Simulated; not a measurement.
# Simulated STM of honeycomb BAs on Ti(0001)

What would an STM show on honeycomb BAs on Ti(0001) at several biases?

Method: plane-wave DFT, PBE-D3(BJ), built-in PAW, in the first sound run; inputs show where later runs differ.

## Step 1: The structure

The cell holds 22 atoms: 16 Ti, 3 As and 3 B. Cell: a = 5.872 Å, b = 5.872 Å, c = 26.327 Å, α = 90.0°, β = 90.0°, γ = 120.0°. Vacuum lies along c.

## Step 2: Relaxing the slab

The structure is relaxed first, because levels and dipoles at a surface follow the positions of the outer atoms.

input.yaml

```yaml
crystal:
  lattice:
    - [5.8716522377, 0.0, 0.0]
    - [-2.9358261188, 5.085, 0.0]
    - [0.0, 0.0, 26.3269]
  atoms:
    - { symbol: Ti, position: [0.16666667, 0.33333333, 0.322863687] }
    - { symbol: Ti, position: [0.16666667, 0.83333333, 0.322863687] }
    - { symbol: Ti, position: [0.66666667, 0.33333333, 0.322863687] }
    - { symbol: Ti, position: [0.66666667, 0.83333333, 0.322863687] }
    - { symbol: Ti, position: [0.0, 0.0, 0.4118335239] }
    - { symbol: Ti, position: [0.0, 0.5, 0.4118335239] }
    - { symbol: Ti, position: [0.5, 0.0, 0.4118335239] }
    - { symbol: Ti, position: [0.5, 0.5, 0.4118335239] }
    - { symbol: Ti, position: [0.16666667, 0.33333333, 0.5008033608] }
    - { symbol: Ti, position: [0.16666667, 0.83333333, 0.5008033608] }
    - { symbol: Ti, position: [0.66666667, 0.33333333, 0.5008033608] }
    - { symbol: Ti, position: [0.66666667, 0.83333333, 0.5008033608] }
    - { symbol: Ti, position: [0.0, 0.0, 0.5897731978] }
    - { symbol: Ti, position: [0.0, 0.5, 0.5897731978] }
    - { symbol: Ti, position: [0.5, 0.0, 0.5897731978] }
    - { symbol: Ti, position: [0.5, 0.5, 0.5897731978] }
    - { symbol: As, position: [0.5, 0.5, 0.677136313] }
    - { symbol: As, position: [0.83333333, 0.16666667, 0.677136313] }
    - { symbol: As, position: [0.16666667, 0.83333334, 0.677136313] }
    - { symbol: B, position: [0.5, 0.83333334, 0.677136313] }
    - { symbol: B, position: [0.83333333, 0.5, 0.677136313] }
    - { symbol: B, position: [0.16666667, 0.16666667, 0.677136313] }
kpoints:
  mp_grid: { grid: [6, 6, 1] }
hamiltonian:
  xc: pbe
  dispersion: d3bj
scf:
  occupations: { method: fermi_dirac, width: 0.1 }
  convergence: { dr2_threshold: 1.0e-08 }
efield:
  axis: 3
  dipole_correction: true
  ramp_position: 0.97
  ramp_width: 0.06
relax:
  f_tol: 0.015
  max_steps: 90
  constraints: [{ sites: [0, 1, 2, 3, 4, 5, 6, 7] }]
output:
  write_potential: true
  write_density: true
  volumetric_format: npy
```

On the command line:

```
$ dft run input.yaml --threads 4 --pin off --max-ram 12288MiB --backend cpu --events-out ev --progress --plain --runs-dir out
```

The runs that follow: band densities for the images; another functional: hamiltonian.xc = "lda"; another functional: hamiltonian.xc = "r2scan"; the same run with other settings; varying the input. Settings of the main run: cutoff 420 eV, 12×12×1 k-mesh, Fermi-Dirac occupations, smearing width 0.05 eV, surface honeycomb BAs on Ti(0001), biases (-0.3, -1, -2, 0.3, 1, 2) V, heights (2.5, 4) Å, PAW set soft 2.

Before running: what should come out for the empty states, sample bias +0.3 V, setpoint the mean density at 4 Å?

The bright spots lie over As in the filled states and over As in the empty states, with corrugations from 0.23 to 1.4 Å. Between 3 and 5 Å the density falls as exp(−2κz) with κ from 0.91 to 1.36 Å⁻¹, so the current drops by a factor of 6.1 to 15 per ångström. The Tersoff-Hamann model takes an s-wave tip and leaves out forces between tip and sample. Images nearer than 3 Å are at the edge of what it can describe.

```
work function                                                         : 4.47 eV
filled states, sample bias -0.3 V, setpoint the mean density at 2.5 Å : corrugation 0.66 Å, highest over As
filled states, sample bias -0.3 V, setpoint the mean density at 4 Å   : corrugation 0.31 Å, highest over As
filled states, sample bias -1 V, setpoint the mean density at 2.5 Å   : corrugation 1.4 Å, highest over As
filled states, sample bias -1 V, setpoint the mean density at 4 Å     : corrugation 0.90 Å, highest over As
filled states, sample bias -2 V, setpoint the mean density at 2.5 Å   : corrugation 1.4 Å, highest over As
filled states, sample bias -2 V, setpoint the mean density at 4 Å     : corrugation 0.90 Å, highest over As
empty states, sample bias +0.3 V, setpoint the mean density at 2.5 Å  : corrugation 0.60 Å, highest over As
empty states, sample bias +0.3 V, setpoint the mean density at 4 Å    : corrugation 0.23 Å, highest over As
empty states, sample bias +1 V, setpoint the mean density at 2.5 Å    : corrugation 0.63 Å, highest over As
empty states, sample bias +1 V, setpoint the mean density at 4 Å      : corrugation 0.24 Å, highest over As
empty states, sample bias +2 V, setpoint the mean density at 2.5 Å    : corrugation 0.59 Å, highest over As
empty states, sample bias +2 V, setpoint the mean density at 4 Å      : corrugation 0.26 Å, highest over As
```

The metal is strained in the plane to fit the layer, and one registry was run. Spin-orbit coupling is left out.

Wall times in the study that this comes from, which may hold more runs than are used here (Ti16B3As3, 22 atoms), all on 4 threads of Arm Neoverse V1, shared host:

| run | level | k-mesh | cutoff | wall time |
| --- | --- | --- | --- | --- |
| relaxation of atoms | PBE-D3(BJ) | 6×6×1 | 420 eV | 5.7 min |
| SCF and DOS | PBE-D3(BJ) | 12×12×1 | 420 eV | 7.1 min |
| SCF | LDA | 12×12×1 | 420 eV | 3.4 min |
| SCF | r2SCAN | 12×12×1 | 500 eV | 6.4 min |
| SCF (altered settings) | PBE-D3(BJ) | 3×3×1 | 420 eV | 22 s |

[Logs are printed without paths, hosts, clocks, repeated set-up lines and the standing remarks that a program may print on its own settings, such as how far it seeks lower states.]

[Hosts, paths, dates, database ids (printed as entryN), source tags and the programs' standing remarks are cut or masked in the printed files.]
